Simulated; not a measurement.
Entries from a set of simulations; values are calculated unless marked as measured.

Localised basis functions on twisted 2H-WTe2 bilayer, 38.21° (42 atoms). The cell holds 42 atoms: 14 W and 28 Te. Its edges and angles: a = 9.313 Å, b = 9.313 Å, c = 24.910 Å, α = 90.0°, β = 90.0°, γ = 120.0°. It derives from Te2W (2H-WTe2). 2H-WTe2 (a = 3.52 A) under 2H-WTe2 (a = 3.52 A), bilayer, commensurate cell of 7 unit cells a layer, twist 38.21 deg; facing atoms 3.67 A apart; 14 A of vacuum; flat layers, displaced by a Gaussian of 0.01 A. Regions: layer 1, 21 atoms (7 W and 14 Te); layer 2, 21 atoms (7 W and 14 Te). Vacuum lies along c. The calculation used Kohn-Sham DFT, PBE+D3(BJ), PAW (set soft_2, large core), plane waves (and 3 further levels or steps), with cutoff 420 eV, 3×3×1 k-mesh, Gaussian occupations, smearing width 0.025 eV, threads 4, repeats 1×1×1, PAW set soft 2 in one of its runs. The free energy per atom is -6758.7906 eV/atom. The r.m.s. force component is 0.2057 eV/Å and the spacing of highest filled and lowest empty level is 1.132 eV. The potential in mid-vacuum, over the Fermi level is 4.117 eV. The wall time of the 9 DFT runs is 45 min. It took 9 runs, 45 min in all on 4 threads of Arm Neoverse V1, shared host (the runs of this entry). Against plane waves at 420 eV, the forces differ by 3.2 meV/Å (1.5 %) with support functions medium, and by 1.9 meV/Å in the closest run (support functions medium, radius 5.32 Å). Differences between support functions and plane waves include what basis error the plane-wave run still has. The program's warnings: datasets by core, slots ram shed and xc potential rough in thin density. Filled and empty levels are parted by 1.13 eV (on the run's k-points); a semilocal functional tends to put such gaps too low. The geometry was built by rule, was displaced at random and isn't relaxed at this level: its force components are 0.21 eV/Å r.m.s. Beside vacuum, support functions can miss their usual error bounds without a warning. Spin–orbit coupling is left out, which matters for the levels of the heavy elements.

[Hosts, paths, dates, database ids (printed as entryN), source tags and the programs' standing remarks are cut or masked in the printed files.]
